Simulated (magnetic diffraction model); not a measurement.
# LaFe₃O₆ below its ordering temperature

Space group R3 (no. 146), a = 5.4180 Å, c = 13.9050 Å.

```csv
site,atom,x,y,z
3a,La,2/3,1/3,0.2170
3a,Fe,1/3,2/3,0.3216
3a,Fe,0,0,0.1415
3a,Fe,1/3,2/3,0.0184
9b,O,0.2337,0.2969,0.2490
9b,O,0.6870,0.6598,0.0795
```

The compound is invented for this exercise: a known structure type with other elements, its cell scaled to their sizes and not relaxed.

Only Fe is taken to order (form factors of Fe3+); orders and moment sizes are assumed, and not adapted to the symmetry. Radiation: neutrons of λ = 1.594 Å, 3° to 35°; isotropic B of 0.39 Å² (La), 0.52 Å² (Fe) and 0.54 Å² (O). Simulated constant-wavelength pattern: nuclear and magnetic terms add, the magnetic one as |2.695 fm × Σ f S⊥ exp(2πi Q·r) exp(−B s²)|², summed over all Q at one angle with the factor 1/(sin²θ cos θ). For collinear order S is the moment m, which repeats by lattice and centring translations R with the sign exp(−2πi k·R). Free-ion form factors, Sears's scattering lengths of 1992, no absorption; a label names one of the reflections at its angle. The strongest nuclear line in the range is 100, and lines under 0.2 are left out.

Above the ordering temperature:

```tsv
2θ (°)	index	I
19.80	(0 0 3)	4.7
20.65	(1 0 1)	8.4
23.65	(0 1 2)	49.0
33.16	(1 0 4)	100.0
34.22	(1 1 0)	65.3
```

Below it (cell unchanged):

| 2θ (°) | I |
| --- | --- |
| 19.80 | 32.3 |
| 20.65 | 143.0 |
| 23.65 | 64.8 |
| 33.16 | 116.5 |
| 34.22 | 70.6 |

**Question.** Find the propagation vector, then choose among these models:
A. collinear moments along [120], 4.3 μB on Fe; signs + at (1/3, 2/3, 0.3216), − at (0, 0, 0.1415), − at (1/3, 2/3, 0.0184)
B. collinear moments along [120], 4.3 μB on Fe; signs + at (1/3, 2/3, 0.3216), − at (0, 0, 0.1415), + at (1/3, 2/3, 0.0184)
C. collinear moments along [100], 4.3 μB on Fe; signs + at (1/3, 2/3, 0.3216), − at (0, 0, 0.1415), − at (1/3, 2/3, 0.0184)
D. collinear moments along [100], 4.3 μB on Fe; signs + at (1/3, 2/3, 0.3216), − at (0, 0, 0.1415), + at (1/3, 2/3, 0.0184)

No line moves, and magnetic intensity falls on nuclear lines such as the one at 20.65°, so the magnetic cell equals the chemical primitive cell: k = 0.

Magnetic intensity, observed (below minus above) and for each model:

| 2θ (°) | index | observed | A | B | C | D |
| --- | --- | --- | --- | --- | --- | --- |
| 19.80 | (0 0 3) | 27.6 | 27.6 | 116.9 | 27.6 | 116.9 |
| 20.65 | (1 0 1) | 134.6 | 134.6 | 84.2 | 134.6 | 84.2 |
| 23.65 | (0 1 2) | 15.8 | 15.8 | 22.8 | 15.8 | 22.8 |
| 33.16 | (1 0 4) | 16.5 | 16.5 | 4.7 | 16.5 | 4.7 |
| 34.22 | (1 1 0) | 5.3 | 5.3 | 5.3 | 5.3 | 5.3 |

Models A and C match alike on every line, so these data can't choose among them (such ties are often domains of one structure).

The structure used: k = (0 0 0), collinear moments along [120], 4.3 μB on Fe; signs + at (1/3, 2/3, 0.3216), − at (0, 0, 0.1415), − at (1/3, 2/3, 0.0184).

[Logs are printed without paths, hosts, clocks, repeated set-up lines and the standing remarks that a program may print on its own settings, such as how far it seeks lower states.]
